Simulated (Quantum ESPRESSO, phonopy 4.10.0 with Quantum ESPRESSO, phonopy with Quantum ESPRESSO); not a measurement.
# WS2: heat capacity C_V against temperature, fitted and tested on a withheld row

System: WS2, 1 W and 2 S in the cell. Cell as run: a = 3.142, b = 3.142, c = 18.140 Å, angles 90.0, 90.0, 120.0°, 3 atoms.

Method: DFT PBEsol+D2, plane waves, GBRV ultrasoft pseudopotentials (phonopy 4.10.0 with Quantum ESPRESSO 7.5). Settings shared by all rows: X PBEsol+D2, P GBRV ultrasoft, cutoff 40 Ry, smearing width 0.002 Ry, 3×3×1 k-mesh, own relaxed cell on, 3×3×1 supercell, displacement 0.02 Å, n displaced cells 5. Values taken over the cell's volume include its vacuum. These are harmonic frequencies at zero temperature: anharmonic shifts and linewidths and thermal expansion are left out. Spin-orbit coupling is left out, which can matter for the heavy elements here. The sheet is repeated along c with vacuum between and no cut of the Coulomb interaction; the bending branch near Γ is rough.

Harmonic thermodynamic functions per atom, summed by phonopy over a mesh off the zone centre; melting is ignored.

Results; the value marked ? is withheld:

```csv
temperature (K),heat capacity C_V (J/mol-atom/K)
0,0.00
50,3.63
100,9.11
200,17.60
300,21.12
400,22.66
500,23.44
600,23.88
700,?
800,24.34
900,24.46
1000,24.55
```

Q: Choose a law, fit it, and give the withheld heat capacity C_V (temperature = 700 K).

**Law.** At high temperature the harmonic heat capacity approaches 3R as C_V = 3R (1 − Θ²/20T² + b/T⁴), a parabola in 1/T², with Θ the second-moment Debye temperature. Only rows above 0.85 × 3R are used. In symbols, C_V = c0 + c1 w + c2 w², w = 10⁴/T², with heat capacity C_V in J/mol-atom/K.

**Fit.** Least squares on 6 rows gives c0 = 24.9402, c1 = -39.3741 and c2 = 46.2611.

```csv
temperature (K),w,computed,fit,computed − fit
400,0.0625,22.66,22.660,0.000
500,0.04,23.44,23.439,0.001
600,0.027778,23.88,23.882,-0.002
800,0.015625,24.34,24.336,0.004
900,0.012346,24.46,24.461,-0.001
1000,0.01,24.55,24.551,-0.001
```

The intercept, 24.94, stands against 3R = 24.94 J/(mol K). From the linear term, Θ = √(−20 × 10⁴ c1 / c0) = 562 K.

**Prediction.** At temperature = 700 K, w = 0.020408, so the law predicts 24.156 J/mol-atom/K. The computed value is 24.16 J/mol-atom/K, within one unit of its last digit of the prediction. The row lies between fitted rows, so this is an interpolation. The miss is of the size of the rounding of the printed values.

Cost of the run (Quantum ESPRESSO, forces on displaced supercells, PBEsol+D2, WS2, 3 atoms in the unit cell, k-mesh 3×3×1, supercell 3×3×1): 25 min of wall time on 8 threads of Arm Neoverse V1, shared host.

[Host names and launcher messages were left out of these logs when they were recorded.]

[Logs are printed without paths, hosts, clocks, repeated set-up lines and the standing remarks that a program may print on its own settings, such as how far it seeks lower states.]

[Hosts, paths, dates, database ids (printed as entryN), source tags and the programs' standing remarks are cut or masked in the printed files.]
